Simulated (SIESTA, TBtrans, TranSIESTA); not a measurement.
# Fe chain with one bond drawn out by 2.0 Å: electron transport, part 2 of 5

Aim: the current through Fe chain with one bond drawn out by 2.0 Å as the bias grows, with the potential solved under bias. The current runs along the third cell vector; the first and last atoms are layers of the leads.

SIESTA 5.4.2, TranSIESTA 5.4.2 and TBtrans 5.4.2; LDA, numerical atomic orbitals (DZP), PseudoDojo norm-conserving files converted to PSML; Green functions with half-infinite leads (the session's first sound run).

So far. Step 2 (One principal layer of the lead): SIESTA lists orbital radii in bohr. The longest on the lead's atoms, 6.52 bohr, is 3.45 Å, so two such orbitals overlap up to 6.90 Å; the nearest atoms of layers two apart are 11.30 Å apart. The projectors of the pseudopotentials let the Hamiltonian reach a little farther than the overlap.

### 3. The junction at zero bias

This step: LDA, numerical atomic orbitals (DZP), PseudoDojo norm-conserving files converted to PSML; open system by non-equilibrium Green functions (TranSIESTA 5.4.2).

The scattering region is made self-consistent with the leads attached; the density comes from a contour in the complex plane, and the charge is free to flow in or out.

File DEV.fdf:

```
SystemLabel DEV
NumberOfAtoms 12
NumberOfSpecies 1
%block ChemicalSpeciesLabel
  1 26 Fe
%endblock ChemicalSpeciesLabel
LatticeConstant 1.0 Ang
%block LatticeVectors
  9.000000 0.000000 0.000000
  0.000000 9.000000 0.000000
  0.000000 0.000000 29.120000
%endblock LatticeVectors
AtomicCoordinatesFormat Ang
%block AtomicCoordinatesAndAtomicSpecies
  4.500000 4.500000 1.130000 1
  4.500000 4.500000 3.390000 1
  4.500000 4.500000 5.650000 1
  4.500000 4.500000 7.910000 1
  4.500000 4.500000 10.170000 1
  4.500000 4.500000 12.430000 1
  4.500000 4.500000 16.690000 1
  4.500000 4.500000 18.950000 1
  4.500000 4.500000 21.210000 1
  4.500000 4.500000 23.470000 1
  4.500000 4.500000 25.730000 1
  4.500000 4.500000 27.990000 1
%endblock AtomicCoordinatesAndAtomicSpecies
%block DM.InitSpin
  1 3.00
  2 3.00
  3 3.00
  4 3.00
  5 3.00
  6 3.00
  7 3.00
  8 3.00
  9 3.00
  10 3.00
  11 3.00
  12 3.00
%endblock DM.InitSpin
XC.Functional LDA
XC.Authors PW92
PAO.BasisSize DZP
PAO.EnergyShift 0.01 Ry
PAO.SplitNorm 0.15
Mesh.Cutoff 300 Ry
ElectronicTemperature 300 K
Spin polarized
MaxSCFIterations 200
SCF.MustConverge true
SCF.DM.Tolerance 0.002
SCF.H.Tolerance 0.03 eV
TS.SCF.DM.Tolerance 0.0001
TS.SCF.H.Tolerance 2.205e-04 Ry
SCF.Mixer.Method Pulay
SCF.Mixer.Weight 0.05
SCF.Mixer.History 10
WriteMullikenPop 1
%block kgrid.MonkhorstPack
  1 0 0 0.0
  0 1 0 0.0
  0 0 6 0.0
%endblock kgrid.MonkhorstPack
%block TS.Elecs
  Left
  Right
%endblock TS.Elecs
%block TS.Elec.Left
  HS ELEC.TSHS
  DM-init bulk
  chemical-potential Left
  semi-inf-direction -A3
  electrode-position 1
  bulk true
  Eta 0.0001 eV
  Out-of-core true
  tbt.Out-of-core false
%endblock TS.Elec.Left
%block TS.Elec.Right
  HS ELEC.TSHS
  DM-init bulk
  chemical-potential Right
  semi-inf-direction +A3
  electrode-position end -1
  bulk true
  Eta 0.0001 eV
  Out-of-core true
  tbt.Out-of-core false
%endblock TS.Elec.Right
%block TS.ChemPots
  Left
  Right
%endblock TS.ChemPots
%block TS.ChemPot.Left
  mu V/2
  contour.eq
    begin
      C-Left
      T-Left
    end
%endblock TS.ChemPot.Left
%block TS.Contour.C-Left
  part circle
  from -110.0 eV + V/2 to -10 kT + V/2
  points 40
  method g-legendre
%endblock TS.Contour.C-Left
%block TS.Contour.T-Left
  part tail
  from prev to inf
  points 10
  method g-fermi
%endblock TS.Contour.T-Left
%block TS.ChemPot.Right
  mu -V/2
  contour.eq
    begin
      C-Right
      T-Right
    end
%endblock TS.ChemPot.Right
%block TS.Contour.C-Right
  part circle
  from -110.0 eV - V/2 to -10 kT - V/2
  points 40
  method g-legendre
%endblock TS.Contour.C-Right
%block TS.Contour.T-Right
  part tail
  from prev to inf
  points 10
  method g-fermi
%endblock TS.Contour.T-Right
TS.Elecs.Neglect.Principal true
TS.Contours.Eq.Pole 2.5 eV
%block TS.Contours.nEq
  neq
%endblock TS.Contours.nEq
%block TS.Contour.nEq.neq
  part line
  from -|V|/2 - 5 kT to |V|/2 + 5 kT
  delta 0.02 eV
  method mid-rule
%endblock TS.Contour.nEq.neq
SaveElectrostaticPotential true
DM.UseSaveDM true
SolutionMethod transiesta
TS.Voltage 0 eV
TS.SCF.dQ.Converge false
TS.Contours.nEq.Eta 0.005 eV
```

Command:

```
OMP_NUM_THREADS=1 mpirun -n 4 siesta DEV.fdf > main.scf0.out
```

Output:

```text
[set-up: chosen lines alone; mixer, timer, moment and ruler lines and repeats of a warning are left out throughout]
                           *  WELCOME TO SIESTA  *
reinit: Reading from file DEV.fdf
reinit: System Label: DEV
Semicore shell(s) with  8 electrons included in the valence for Fe
# WARNING: This information might be incomplete!
siesta: System type = chain
initatomlists: Number of atoms, orbitals, and projectors:     12   228   216
redata: Spin configuration                          = collinear
redata: Mesh Cutoff                                 =   300.0000 Ry
redata: Max. number of SCF Iter                     =      200
Total number of electrons:   192.000000
siesta: k-grid: Number of k-points = 4
ts: Voltage                                         =    0.0000 Volts
ts: Electronic temperature                          =  300.000000 K
ts: Solution method                                 =    BTD
ts:           >> Electrodes <<
ts: >> Left
ts:   Semi-infinite direction for electrode         = negative wrt. E3
ts:   Chemical shift                                =    0.000000 eV
ts:   Electronic temperature                        =  300.000000 K
ts:   Bulk H, S in electrode region                 =    T
ts: >> Right
ts:   Semi-infinite direction for electrode         = positive wrt. E3
ts:   Chemical shift                                =    0.000000 eV
ts:   Electronic temperature                        =  300.000000 K
ts:   Bulk H, S in electrode region                 =    T
ts:            >> Residual contour <<
ts:    Number of poles                              =   16
ts:          >> Equilibrium contour <<
 Left principal cell is perfect!
 Right principal cell is perfect!
Attempting to read DM, EDM from TSDE file... Failed...
Attempting to read DM from file... Failed...
transiesta: Initialization run using siesta
InitMesh: MESH = 96 x 96 x 320 = 2949120
InitMesh: Mesh cutoff (required, used) =   300.000   314.456 Ry
[...]
iscf     Eharris(eV)        E_KS(eV)     FreeEng(eV)     dDmax    Ef(eV) dHmax(eV)
   scf:    1   -40768.955484   -40796.768701   -40796.804369  0.721662 -2.067755 27.634017
   scf:    2   -40790.243612   -40806.027023   -40806.074766  0.396273 -2.486109 11.080248
   scf:    3   -40808.569848   -40812.621181   -40812.661259  0.203756 -2.463239 12.874253
   scf:    4   -40821.177702   -40817.314523   -40817.359188  0.088334 -2.834287  8.593305
   scf:    5   -40821.247591   -40820.418927   -40820.437281  0.129661 -3.284536  2.043944
   scf:    6   -40820.588924   -40820.540044   -40820.563679  0.023447 -3.296626  1.139757
   scf:    7   -40820.605488   -40820.588486   -40820.618632  0.012341 -3.299264  1.087168
   scf:    8   -40813.630361   -40818.475270   -40818.561375  0.175499 -3.238795  9.818266
   scf:    9   -40806.356734   -40817.699720   -40817.794807  0.235481 -3.246428 10.662878
   scf:   10   -40821.697549   -40820.151367   -40820.238401  0.093755 -3.216974  4.914760
   scf:   11   -40820.132534   -40820.142080   -40820.228376  0.001917 -3.215453  4.911657
   scf:   12   -40820.472920   -40820.317839   -40820.408181  0.013802 -3.225908  4.259923
   scf:   13   -40820.542476   -40820.743283   -40820.835755  0.046774 -3.232015  1.370405
   scf:   14   -40820.836406   -40820.802796   -40820.890434  0.017416 -3.221018  1.351483
   scf:   15   -40820.809913   -40820.831514   -40820.921145  0.012848 -3.238817  1.102714
   scf:   16   -40820.818376   -40820.826208   -40820.915739  0.002586 -3.239305  1.289547
   scf:   17   -40820.889741   -40820.874518   -40820.960898  0.020032 -3.237276  0.283706
   scf:   18   -40820.876621   -40820.875856   -40820.961485  0.003190 -3.237645  0.213905
   scf:   19   -40820.880521   -40820.878766   -40820.963309  0.004003 -3.236418  0.051372
   scf:   20   -40820.879185   -40820.879055   -40820.963411  0.001302 -3.236532  0.097182
   scf:   21   -40820.873969   -40820.877850   -40820.960936  0.002666 -3.238344  0.310039
   scf:   22   -40820.883038   -40820.881588   -40820.964212  0.002987 -3.238771  0.079212
   scf:   23   -40820.882265   -40820.881941   -40820.964351  0.000518 -3.239235  0.047912
   scf:   24   -40820.882661   -40820.882306   -40820.964449  0.000422 -3.239968  0.025893
SCF Convergence by DM+H criterion
max |DM_out - DM_in|         :     0.0004219951
max |H_out - H_in|      (eV) :     0.0258930221
SCF cycle converged after 24 iterations
[...]
*  WELCOME TO TRANSIESTA  *
[...]
transiesta: Initializing bulk DM in electrodes.
[...]
transiesta: Charge distribution, target =    192.00000
Total charge                  [Q]  :    116.45160     75.53174    191.98334
Device                        [D]  :     38.68713     24.72845
Left                          [E1] :    38.50949     24.90554
Left                 / device [C1] :     0.25251      0.32385
Right                         [E2] :    38.50949     24.90554
Right                / device [C2] :     0.25252      0.32386
Other                         [O]  :      0.24047      0.34450
Excess charge                [dQ]  : -1.66559E-02
[... further lines left out ...]
ts-q:    63.456    63.415     0.565    63.415     0.565  0.155E-02  0.410E+02
ts-scf:    8   -51815.736726   -51815.585113   -51815.585113  0.004337 -3.239968  0.074169
ts-q:    63.403    63.415     0.566    63.415     0.565 -0.510E-01  0.410E+02
ts-scf:    9   -51815.252661   -51815.430462   -51815.430462  0.010191 -3.239968  0.609755
ts-q:    63.466    63.415     0.566    63.415     0.566  0.127E-01  0.410E+02
ts-scf:   10   -51815.865073   -51815.652343   -51815.652343  0.016164 -3.239968  0.400174
ts-q:    63.463    63.415     0.566    63.415     0.566  0.932E-02  0.410E+02
ts-scf:   11   -51815.635959   -51815.644675   -51815.644675  0.002977 -3.239968  0.208489
ts-q:    63.437    63.415     0.566    63.415     0.566 -0.167E-01  0.410E+02
ts-scf:   12   -51815.431784   -51815.541850   -51815.541850  0.006036 -3.239968  0.186045
ts-q:    63.448    63.415     0.566    63.415     0.566 -0.562E-02  0.410E+02
ts-scf:   13   -51815.607019   -51815.573825   -51815.573825  0.003330 -3.239968  0.007347
ts-q:    63.447    63.415     0.566    63.415     0.566 -0.655E-02  0.410E+02
ts-scf:   14   -51815.567338   -51815.570666   -51815.570666  0.000433 -3.239968  0.038535
ts-q:    63.448    63.415     0.566    63.415     0.566 -0.554E-02  0.410E+02
ts-scf:   15   -51815.578086   -51815.574304   -51815.574304  0.000682 -3.239968  0.001277
ts-q:    63.448    63.415     0.566    63.415     0.566 -0.560E-02  0.410E+02
ts-scf:   16   -51815.575208   -51815.574760   -51815.574760  0.000107 -3.239968  0.001400
ts-q:    63.448    63.415     0.566    63.415     0.566 -0.559E-02  0.410E+02
ts-scf:   17   -51815.578682   -51815.576721   -51815.576721  0.000337 -3.239968  0.000824
ts-q:    63.448    63.415     0.566    63.415     0.566 -0.574E-02  0.410E+02
ts-scf:   18   -51815.576137   -51815.576441   -51815.576441  0.000201 -3.239968  0.001942
ts-q:    63.448    63.415     0.566    63.415     0.566 -0.568E-02  0.410E+02
ts-scf:   19   -51815.577904   -51815.577168   -51815.577168  0.000050 -3.239968  0.000701
SCF Convergence by DM+H criterion
max |DM_out - DM_in|         :     0.0000504858
max |H_out - H_in|      (eV) :     0.0007008460
     Q(TS) - Q(dev)          :    -0.0056807317
SCF cycle converged after 19 iterations
[...]
siesta: E_KS(eV) =           -40820.1518
[...]
Max    2.032355    constrained
[...]
Max    2.032355    constrained
[...]
transiesta: Charge distribution, target =    192.00000
Total charge                  [Q]  :    116.50603     75.48829    191.99432
Device                        [D]  :     38.72111     24.72710
Left                          [E1] :    38.50949     24.90554
Left                 / device [C1] :     0.26274      0.30281
Right                         [E2] :    38.50949     24.90554
Right                / device [C2] :     0.26273      0.30280
Other                         [O]  :      0.24047      0.34450
Excess charge                [dQ]  : -5.68073E-03
[...]
siesta: Final energy (eV):
siesta:  Band Struct. =   -6719.619888
siesta:       Kinetic =   18963.606602
siesta:       Hartree =   33408.778429
siesta:         Edftu =       0.000000
siesta:       Eso     =       0.000000
siesta:    Ext. field =       0.000000
siesta:         Exch. =   -5288.328990
siesta:         Corr. =    -434.952576
siesta:     Bulk bias =       0.000000
siesta:   Exch.-corr. =   -5723.281566
siesta:  Ion-electron =  -86726.635339
siesta:       Ion-ion =    -742.619930
siesta:       Ekinion =       0.000000
siesta: D3 dispersion =       0.000000
siesta:         Total =  -40820.151804
ts:         E-dN  =       0.000000
ts:     Band Stru =   -2241.507198
ts:       Kinetic =    6329.310022
ts:      Ion-elec =  -85087.764122
ts:         Total =  -51815.577168
siesta:         Fermi =      -3.239968
siesta: Atomic forces (eV/Ang):
siesta:      1   -0.000000   -0.000000    0.009627
siesta:      2   -0.000000   -0.000000    0.016524
siesta:      3   -0.000000   -0.000000   -0.108448
siesta:      4   -0.000000   -0.000000   -0.584890
siesta:      5   -0.000000   -0.000000    1.599719
siesta:      6    0.000000   -0.000000   -2.032345
siesta:      7   -0.000000   -0.000000    2.032355
siesta:      8   -0.000000   -0.000000   -1.599763
siesta:      9    0.000000   -0.000000    0.584941
siesta:     10   -0.000000   -0.000000    0.108443
siesta:     11   -0.000000   -0.000000   -0.016531
siesta:     12   -0.000000   -0.000000   -0.009633
siesta: ----------------------------------------
siesta:    Tot   -0.000000   -0.000000    0.000000
[...]
WARNING: BASIS_ENTHALPY and BASIS_HARRIS_ENTHALPY files are deprecated. They will be removed in future releases.
[...]
Mulliken Atomic Populations:
Atom #   charge [q] valence [e]      Sz [e]  Species
     1    -0.000000   16.000000    3.374979  Fe
     2    -0.000000   16.000000    3.374979  Fe
     3     0.001434   15.998566    3.374616  Fe
     4     0.008278   15.991722    3.407320  Fe
     5    -0.097608   16.097608    3.353669  Fe
     6     0.090733   15.909267    3.623305  Fe
     7     0.090733   15.909267    3.623304  Fe
     8    -0.097606   16.097606    3.353666  Fe
     9     0.008281   15.991719    3.407321  Fe
    10     0.001434   15.998566    3.374616  Fe
    11     0.000000   16.000000    3.374979  Fe
    12     0.000000   16.000000    3.374979  Fe
-------------------------------------------
 Total     0.005681               41.017733
[...]
dhscf: Vacuum level (max, mean) =   -0.047708   -0.114068 eV
[...]
Job completed
Job completed
```

The job ended after 23 s (4 MPI ranks of Arm Neoverse V2, shared host; peak memory 1 GiB).

This step gave:

```yaml
orbitals: 228
excess_charge_of_the_open_region: -0.00568 e
```

Mulliken moment by atom:

| atom | Mulliken moment (μB) |
| --- | --- |
| Fe1 | 3.37 |
| Fe2 | 3.37 |
| Fe3 | 3.38 |
| Fe4 | 3.41 |
| Fe5 | 3.35 |
| Fe6 | 3.62 |
| Fe7 | 3.62 |
| Fe8 | 3.35 |
| Fe9 | 3.41 |
| Fe10 | 3.38 |
| Fe11 | 3.37 |
| Fe12 | 3.37 |

The open region is not held to a fixed charge; it ends 0.0057 electron under neutrality, which is small. The largest force on an atom between the electrode layers and over 3 Å from them is 2.0 eV/Å, so this geometry lies well off its minimum at this level.

[end of part 2 of 5]

[Logs are printed without paths, hosts, clocks, repeated set-up lines and the standing remarks that a program may print on its own settings, such as how far it seeks lower states.]

[Hosts, paths, dates, database ids (printed as entryN), source tags and the programs' standing remarks are cut or masked in the printed files.]

[The hand estimate by Mott's formula is printed only where it lies within 25 % of the full integral.]
